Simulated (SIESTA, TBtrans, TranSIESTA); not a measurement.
# 3 layers of NaF(001) between Mo(100) leads (relaxed at zero bias, lead layers held): electron transport

Which level of theory is enough for the transmission of 3 layers of NaF(001) between Mo(100) leads (relaxed at zero bias, lead layers held)? The current runs along the third cell vector; the first and last atoms are layers of the leads.

Program: SIESTA 5.4.2, TranSIESTA 5.4.2 and TBtrans 5.4.2. Level of theory: PBE, numerical atomic orbitals (DZP), PseudoDojo norm-conserving files converted to PSML; other levels are named step by step, in the first sound run; inputs show where later runs differ. Results are calculated unless marked as measured.

## Step 1: Starting point

The cell holds 19 atoms: 13 Mo, 3 F and 3 Na. Cell: a = 3.160 Å, b = 3.160 Å, c = 28.660 Å, α = 90.0°, β = 90.0°, γ = 90.0°. Regions: left electrode layer, 4 atoms (4 Mo); scattering region, 11 atoms (5 Mo, 3 F and 3 Na); right electrode layer, 4 atoms (4 Mo). The structure's axis is c.

## Step 2: Relaxation with the leads held

Contact distances set the coupling to the leads, so they are relaxed before any transport step; the lead layers are held so that they stay copies of the electrode cell.

Input file RELAX.fdf:

```
SystemLabel RELAX
NumberOfAtoms 19
NumberOfSpecies 3
%block ChemicalSpeciesLabel
  1 42 Mo
  2 9 F
  3 11 Na
%endblock ChemicalSpeciesLabel
LatticeConstant 1.0 Ang
%block LatticeVectors
  3.160000 0.000000 0.000000
  0.000000 3.160000 0.000000
  0.000000 0.000000 28.660000
%endblock LatticeVectors
AtomicCoordinatesFormat Ang
%block AtomicCoordinatesAndAtomicSpecies
  0.000000 0.000000 0.790000 1
  1.580000 1.580000 2.370000 1
  0.000000 0.000000 3.950000 1
  1.580000 1.580000 5.530000 1
  0.000000 0.000000 7.110000 1
  1.580000 1.580000 8.690000 1
  1.580000 1.580000 11.190000 2
  0.000000 0.000000 11.190000 3
  0.000000 0.000000 13.540000 2
  1.580000 1.580000 13.540000 3
  1.580000 1.580000 15.890000 2
  0.000000 0.000000 15.890000 3
  1.580000 1.580000 18.390000 1
  0.000000 0.000000 19.970000 1
  1.580000 1.580000 21.550000 1
  0.000000 0.000000 23.130000 1
  1.580000 1.580000 24.710000 1
  0.000000 0.000000 26.290000 1
  1.580000 1.580000 27.870000 1
%endblock AtomicCoordinatesAndAtomicSpecies
XC.Functional GGA
XC.Authors PBE
PAO.BasisSize DZP
PAO.EnergyShift 0.01 Ry
PAO.SplitNorm 0.15
Mesh.Cutoff 250 Ry
ElectronicTemperature 800 K
Spin non-polarized
MaxSCFIterations 70
SCF.MustConverge true
SCF.DM.Tolerance 0.001
SCF.H.Tolerance 0.01 eV
SCF.Mixer.Method Pulay
SCF.Mixer.Weight 0.05
SCF.Mixer.History 10
WriteMullikenPop 1
%block kgrid.MonkhorstPack
  6 0 0 0.0
  0 6 0 0.0
  0 0 2 0.0
%endblock kgrid.MonkhorstPack
Diag.ParallelOverK true
MD.TypeOfRun Broyden
MD.Steps 16
MD.MaxForceTol 0.08 eV/Ang
MD.MaxDispl 0.15 Ang
Geometry.Must.Converge false
WriteForces true
WriteMDXmol true
%block Geometry.Constraints
  atom [1 -- 4]
  atom [16 -- 19]
%endblock Geometry.Constraints
```

On the command line:

```sh
OMP_NUM_THREADS=1 mpirun -n 4 siesta RELAX.fdf > relax.out
```

Output:

```text
[set-up: chosen lines alone; mixer, timer, moment and ruler lines and repeats of a warning are left out throughout]
                           *  WELCOME TO SIESTA  *
reinit: Reading from file RELAX.fdf
reinit: System Label: RELAX
Semicore shell(s) with  8 electrons included in the valence for Mo
Semicore shell(s) with  8 electrons included in the valence for Na
%block PAO.Basis                 # Define Basis set
# WARNING: This information might be incomplete!
Mo                    5                    # Species label, number of l-shells
 n=4   0   1                         # n, l, Nzeta
   2.931
   1.000
 n=5   0   2                         # n, l, Nzeta
   7.780      5.825
   1.000      1.000
 n=4   1   1                         # n, l, Nzeta
   3.346
   1.000
 n=5   1   1                         # n, l, Nzeta
   7.780
   1.000
 n=4   2   2                         # n, l, Nzeta
   5.681      3.889
   1.000      1.000
F                     2                    # Species label, number of l-shells
 n=2   0   2                         # n, l, Nzeta
   3.215      2.050
   1.000      1.000
 n=2   1   2 P   1                   # n, l, Nzeta, Polarization, NzetaPol
   3.929      2.489
   1.000      1.000
Na                    4                    # Species label, number of l-shells
 n=2   0   1                         # n, l, Nzeta
   2.609
   1.000
 n=3   0   2                         # n, l, Nzeta
   8.808      6.635
   1.000      1.000
 n=2   1   1                         # n, l, Nzeta
   3.003
   1.000
 n=3   1   1                         # n, l, Nzeta
   8.808
   1.000
%endblock PAO.Basis
siesta: System type = bulk
initatomlists: Number of atoms, orbitals, and projectors:     19   313   297
redata: Spin configuration                          = none
redata: Mesh Cutoff                                 =   250.0000 Ry
redata: Max. number of SCF Iter                     =       70
Total number of electrons:   230.000000
siesta: k-grid: Number of k-points = 46
  [ 1 -- 4 ]
  [ 16 -- 19 ]
                        Begin Broyden opt. move =      0
Attempting to read DM from file... Failed...
InitMesh: MESH = 32 x 32 x 288 = 294912
InitMesh: Mesh cutoff (required, used) =   250.000   279.084 Ry
[...]
iscf     Eharris(eV)        E_KS(eV)     FreeEng(eV)     dDmax    Ef(eV) dHmax(eV)
   scf:    1   -30442.412749   -30560.459797   -30560.636510  0.600519 -2.168615 34.877198
   scf:    2   -29380.844192   -30219.471820   -30219.659684  0.629803 -2.405478139.065598
   scf:    3   -30432.666259   -30570.187709   -30570.363909  0.597375 -2.440867 32.423984
   scf:    4   -30590.470435   -30581.293453   -30581.459449  0.082889 -2.673055 20.552561
   scf:    5   -30596.676172   -30590.622975   -30590.771192  0.122637 -3.021584  6.826701
   scf:    6   -30591.459301   -30591.329326   -30591.475350  0.033071 -3.079529  7.033053
   scf:    7   -30592.757617   -30594.212161   -30594.358722  0.230782 -3.666206 10.956972
   scf:    8   -30596.553653   -30596.360422   -30596.509132  0.065542 -3.632547  4.402029
   scf:    9   -30596.908388   -30596.717348   -30596.869183  0.033535 -3.646077  2.970104
   scf:   10   -30596.621383   -30596.716785   -30596.870431  0.012674 -3.643836  3.003870
   scf:   11   -30596.872665   -30596.852045   -30597.005381  0.010996 -3.605844  0.488774
   scf:   12   -30596.847460   -30596.852146   -30597.005817  0.005734 -3.595937  0.443020
[... 105 or more further cycles, with the geometry moves between them ...]
   scf:    3   -30667.262522   -30596.127806   -30596.306279  2.098312 -3.642399  7.559719
   scf:    4   -30596.274713   -30596.919486   -30597.101488  0.029498 -3.640576  2.800475
   scf:    5   -30597.083700   -30597.055948   -30597.238174  0.012459 -3.640408  0.392118
   scf:    6   -30597.062074   -30597.059842   -30597.242199  0.001485 -3.639847  0.323323
   scf:    7   -30597.059858   -30597.059850   -30597.242208  0.000004 -3.639845  0.323245
   scf:    8   -30597.062373   -30597.061177   -30597.243551  0.000592 -3.638354  0.267083
mix: Pulay -- inversion failed, > SVD [rank/size] 4 / 7
   scf:    9   -30597.063451   -30597.062965   -30597.245421  0.002037 -3.637300  0.233973
   scf:   10   -30597.063338   -30597.063198   -30597.245669  0.000537 -3.636282  0.212786
   scf:   11   -30597.063512   -30597.063364   -30597.245834  0.000170 -3.635379  0.188746
   scf:   12   -30597.063645   -30597.063521   -30597.245975  0.000339 -3.634808  0.160828
   scf:   13   -30597.064123   -30597.063976   -30597.246359  0.000788 -3.629325  0.016260
   scf:   14   -30597.064020   -30597.064001   -30597.246365  0.000092 -3.629314  0.002142
SCF Convergence by DM+H criterion
max |DM_out - DM_in|         :     0.0000915228
max |H_out - H_in|      (eV) :     0.0021419459
SCF cycle converged after 14 iterations
[...]
siesta: E_KS(eV) =           -30597.0640
[...]
Max    0.076105    constrained
[...]
outcoor: Relaxed atomic coordinates (Ang):
[...]
siesta: Final energy (eV):
siesta:  Band Struct. =   -6406.974480
siesta:       Kinetic =   11447.331957
siesta:       Hartree =   10562.207043
siesta:         Edftu =       0.000000
siesta:       Eso     =       0.000000
siesta:    Ext. field =       0.000000
siesta:         Exch. =   -4323.153735
siesta:         Corr. =    -335.202462
siesta:     Bulk bias =       0.000000
siesta:   Exch.-corr. =   -4658.356197
siesta:  Ion-electron =  -33962.307002
siesta:       Ion-ion =  -13985.939802
siesta:       Ekinion =       0.000000
siesta: D3 dispersion =       0.000000
siesta:         Total =  -30597.064001
siesta:         Fermi =      -3.629314
siesta: Atomic forces (eV/Ang):
siesta:      1   -0.000000   -0.000000    0.136054
siesta:      2    0.000000   -0.000000   -0.122528
siesta:      3   -0.000000    0.000000    0.341204
siesta:      4   -0.000000   -0.000000   -0.076390
siesta:      5    0.000000    0.000000   -0.035987
siesta:      6   -0.000000   -0.000000   -0.028929
siesta:      7    0.000000   -0.000000   -0.020809
siesta:      8   -0.000000    0.000000   -0.028217
siesta:      9   -0.000000   -0.000000    0.028456
siesta:     10   -0.000000    0.000001    0.003756
siesta:     11    0.000000   -0.000000   -0.002488
siesta:     12   -0.000001    0.000001   -0.022038
siesta:     13    0.000000    0.000000   -0.012706
siesta:     14   -0.000000   -0.000000    0.067496
siesta:     15   -0.000000    0.000000    0.076105
siesta:     16   -0.000000   -0.000000   -0.349622
siesta:     17    0.000000   -0.000000    0.122588
siesta:     18   -0.000000   -0.000000   -0.138449
siesta:     19    0.000000   -0.000000   -0.007561
siesta: ----------------------------------------
siesta:    Tot   -0.000000    0.000001   -0.070064
[...]
WARNING: BASIS_ENTHALPY and BASIS_HARRIS_ENTHALPY files are deprecated. They will be removed in future releases.
[...]
Mulliken Atomic Populations:
Atom #   charge [q] valence [e]  Species
     1    -0.004111   14.004111  Mo
     2     0.004127   13.995873  Mo
     3    -0.003404   14.003404  Mo
     4    -0.009422   14.009422  Mo
     5    -0.021403   14.021403  Mo
     6    -0.032147   14.032147  Mo
     7    -0.374000    7.374000  F
     8     0.416966    8.583034  Na
     9    -0.430587    7.430587  F
    10     0.465062    8.534938  Na
    11    -0.374307    7.374307  F
    12     0.406453    8.593547  Na
    13    -0.016493   14.016493  Mo
    14    -0.020328   14.020328  Mo
    15    -0.008711   14.008711  Mo
    16    -0.002941   14.002941  Mo
    17     0.003869   13.996131  Mo
    18    -0.003960   14.003960  Mo
    19     0.005340   13.994660  Mo
--------------------
 Total     0.000000
[...]
Job completed
Job completed
```

Run time: 5.2 min. Hardware: 4 MPI ranks of Arm Neoverse V2, shared host; peak memory 1.1 GiB.

The steps of the relaxation:

| step | energy less that of the first step (eV) |
| --- | --- |
| 1 | 0.0000 |
| 2 | -0.0848 |
| 3 | -0.1526 |
| 4 | -0.1610 |
| 5 | -0.1757 |
| 6 | -0.1806 |
| 7 | -0.2024 |

The atoms that moved most (Å):

| atom | dx | dy | dz | length |
| --- | --- | --- | --- | --- |
| Na8 | 0.000 | 0.000 | -0.201 | 0.201 |
| Na12 | 0.000 | 0.000 | 0.149 | 0.149 |
| F11 | 0.000 | 0.000 | 0.128 | 0.128 |
| F7 | 0.000 | 0.000 | -0.127 | 0.127 |
| Mo6 | 0.000 | 0.000 | -0.086 | 0.086 |
| Mo13 | 0.000 | 0.000 | 0.084 | 0.084 |
| Mo14 | 0.000 | 0.000 | -0.068 | 0.068 |
| Mo5 | 0.000 | 0.000 | 0.065 | 0.065 |

Final coordinates:

```xyz
19
Lattice="3.1600 0.0000 0.0000 0.0000 3.1600 0.0000 0.0000 0.0000 28.6600" Properties=species:S:1:pos:R:3 pbc="T T T"
Mo    0.0000    0.0000    0.7900
Mo    1.5800    1.5800    2.3700
Mo    0.0000    0.0000    3.9500
Mo    1.5800    1.5800    5.5300
Mo    0.0000    0.0000    7.1755
Mo    1.5800    1.5800    8.6044
F     1.5800    1.5800   11.0626
Na    0.0000    0.0000   10.9885
F     0.0000    0.0000   13.5375
Na    1.5800    1.5800   13.5296
F     1.5800    1.5800   16.0181
Na    0.0000    0.0000   16.0394
Mo    1.5800    1.5800   18.4742
Mo    0.0000    0.0000   19.9015
Mo    1.5800    1.5800   21.5513
Mo    0.0000    0.0000   23.1300
Mo    1.5800    1.5800   24.7100
Mo    0.0000    0.0000   26.2900
Mo    1.5800    1.5800   27.8700
```

This step gave:

* free energy: -30597.2464 eV
* Fermi energy: -3.629 eV
* orbitals: 313
* largest force component on a free atom: 0.07611 eV/Å
* geometry steps: 8

The path lists 7 of the run's 8 geometries; the energy of the last one is missing from the table. From the first geometry to the last the energy changes by -0.202 eV.

## Step 3: One principal layer of the lead

This step: PBE, numerical atomic orbitals (DZP), PseudoDojo norm-conserving files converted to PSML; periodic bulk run (SIESTA 5.4.2).

System of this step: principal layer of the lead. Symmetry: Im-3m, No. 229, cubic system. The conventional cell has a = 3.160 Å, b = 3.160 Å, c = 3.160 Å, α = 90.00°, β = 90.00°, γ = 90.00°. Nearest to Mo lie 8 Mo at 2.74 Å.

The half-infinite leads enter through self-energies, which come from the Hamiltonian of one bulk principal layer. This run also gives the lead's Fermi level, to which the junction is matched.

Input file ELEC.fdf:

```
SystemLabel ELEC
NumberOfAtoms 4
NumberOfSpecies 3
%block ChemicalSpeciesLabel
  1 42 Mo
  2 9 F
  3 11 Na
%endblock ChemicalSpeciesLabel
LatticeConstant 1.0 Ang
%block LatticeVectors
  3.160000 0.000000 0.000000
  0.000000 3.160000 0.000000
  0.000000 0.000000 6.320000
%endblock LatticeVectors
AtomicCoordinatesFormat Ang
%block AtomicCoordinatesAndAtomicSpecies
  0.000000 0.000000 0.790000 1
  1.580000 1.580000 2.370000 1
  0.000000 0.000000 3.950000 1
  1.580000 1.580000 5.530000 1
%endblock AtomicCoordinatesAndAtomicSpecies
XC.Functional GGA
XC.Authors PBE
PAO.BasisSize DZP
PAO.EnergyShift 0.01 Ry
PAO.SplitNorm 0.15
Mesh.Cutoff 300 Ry
ElectronicTemperature 300 K
Spin non-polarized
MaxSCFIterations 200
SCF.MustConverge true
SCF.DM.Tolerance 0.0001
SCF.H.Tolerance 0.001 eV
SCF.Mixer.Method Pulay
SCF.Mixer.Weight 0.05
SCF.Mixer.History 10
WriteMullikenPop 1
%block kgrid.MonkhorstPack
  8 0 0 0.0
  0 8 0 0.0
  0 0 16 0.0
%endblock kgrid.MonkhorstPack
Diag.ParallelOverK true
TS.HS.Save true
TS.DE.Save true
```

On the command line:

```sh
OMP_NUM_THREADS=1 mpirun -n 4 siesta ELEC.fdf > dzp.lead.out
```

Output:

```text
[set-up: chosen lines alone; mixer, timer, moment and ruler lines and repeats of a warning are left out throughout]
                           *  WELCOME TO SIESTA  *
reinit: Reading from file ELEC.fdf
reinit: System Label: ELEC
Semicore shell(s) with  8 electrons included in the valence for Mo
Semicore shell(s) with  8 electrons included in the valence for Na
%block PAO.Basis                 # Define Basis set
# WARNING: This information might be incomplete!
Mo                    5                    # Species label, number of l-shells
 n=4   0   1                         # n, l, Nzeta
   2.931
   1.000
 n=5   0   2                         # n, l, Nzeta
   7.780      5.825
   1.000      1.000
 n=4   1   1                         # n, l, Nzeta
   3.346
   1.000
 n=5   1   1                         # n, l, Nzeta
   7.780
   1.000
 n=4   2   2                         # n, l, Nzeta
   5.681      3.889
   1.000      1.000
F                     2                    # Species label, number of l-shells
 n=2   0   2                         # n, l, Nzeta
   3.215      2.050
   1.000      1.000
 n=2   1   2 P   1                   # n, l, Nzeta, Polarization, NzetaPol
   3.929      2.489
   1.000      1.000
Na                    4                    # Species label, number of l-shells
 n=2   0   1                         # n, l, Nzeta
   2.609
   1.000
 n=3   0   2                         # n, l, Nzeta
   8.808      6.635
   1.000      1.000
 n=2   1   1                         # n, l, Nzeta
   3.003
   1.000
 n=3   1   1                         # n, l, Nzeta
   8.808
   1.000
%endblock PAO.Basis
siesta: System type = bulk
initatomlists: Number of atoms, orbitals, and projectors:      4    76    72
redata: Spin configuration                          = none
redata: Mesh Cutoff                                 =   300.0000 Ry
redata: Max. number of SCF Iter                     =      200
Total number of electrons:    56.000000
siesta: k-grid: Number of k-points = 552
Attempting to read DM from file... Failed...
InitMesh: MESH = 36 x 36 x 72 = 93312
InitMesh: Mesh cutoff (required, used) =   300.000   358.701 Ry
[...]
iscf     Eharris(eV)        E_KS(eV)     FreeEng(eV)     dDmax    Ef(eV) dHmax(eV)
   scf:    1    -7614.079247    -7641.052163    -7641.058002  0.473207 -1.905298  6.660914
   scf:    2    -7642.754239    -7641.911653    -7641.917747  0.040252 -2.029531  6.086578
   scf:    3    -7648.519055    -7646.224235    -7646.230940  0.372593 -3.421928  0.111992
   scf:    4    -7646.221274    -7646.225639    -7646.232695  0.018053 -3.354330  0.202969
   scf:    5    -7646.230104    -7646.228316    -7646.235273  0.007493 -3.433995  0.016790
   scf:    6    -7646.228385    -7646.228356    -7646.235297  0.000797 -3.439569  0.000750
   scf:    7    -7646.228354    -7646.228355    -7646.235297  0.000182 -3.439530  0.001050
mix: Pulay -- inversion failed, > SVD [rank/size] 3 / 6
   scf:    8    -7646.228359    -7646.228357    -7646.235297  0.000089 -3.440127  0.000923
SCF Convergence by DM+H criterion
max |DM_out - DM_in|         :     0.0000894248
max |H_out - H_in|      (eV) :     0.0009225849
SCF cycle converged after 8 iterations
[...]
siesta: E_KS(eV) =            -7646.2284
[...]
Max    0.000000    constrained
[...]
siesta: Final energy (eV):
siesta:  Band Struct. =   -1598.842666
siesta:       Kinetic =    2410.650066
siesta:       Hartree =     965.904082
siesta:         Edftu =       0.000000
siesta:       Eso     =       0.000000
siesta:    Ext. field =       0.000000
siesta:         Exch. =   -1033.750447
siesta:         Corr. =     -86.353406
siesta:     Bulk bias =       0.000000
siesta:   Exch.-corr. =   -1120.103852
siesta:  Ion-electron =   -4779.463492
siesta:       Ion-ion =   -5123.215161
siesta:       Ekinion =       0.000000
siesta: D3 dispersion =       0.000000
siesta:         Total =   -7646.228357
siesta:         Fermi =      -3.440127
[...]
WARNING: BASIS_ENTHALPY and BASIS_HARRIS_ENTHALPY files are deprecated. They will be removed in future releases.
[...]
Mulliken Atomic Populations:
Atom #   charge [q] valence [e]  Species
     1    -0.000000   14.000000  Mo
     2     0.000000   14.000000  Mo
     3    -0.000000   14.000000  Mo
     4     0.000000   14.000000  Mo
--------------------
 Total    -0.000000
[...]
Job completed
Job completed
```

Run time: 12 s. Hardware: 4 MPI ranks; peak memory 0.78 GiB.

Numbers from this step:

```yaml
free_energy: -7646.2353 eV
fermi_energy: -3.440 eV
orbitals: 76
largest_coupling_past_the_next_principal_layer: 4.31e-7 eV
```

SIESTA lists orbital radii in bohr. The longest on the lead's atoms, 7.78 bohr, is 4.12 Å, so two such orbitals overlap up to 8.23 Å; the nearest atoms of layers two apart are 8.21 Å apart. The projectors of the pseudopotentials let the Hamiltonian reach a little farther than the overlap.

A principal layer may touch only the next one. The stored Hamiltonian's elements past the next layer are 4.3e-7 eV at most, small enough to leave out.

(Continued in part 2 of 4.)

[Logs are printed without paths, hosts, clocks, repeated set-up lines and the standing remarks that a program may print on its own settings, such as how far it seeks lower states.]

[Hosts, paths, dates, database ids (printed as entryN), source tags and the programs' standing remarks are cut or masked in the printed files.]

[The hand estimate by Mott's formula is printed only where it lies within 25 % of the full integral.]
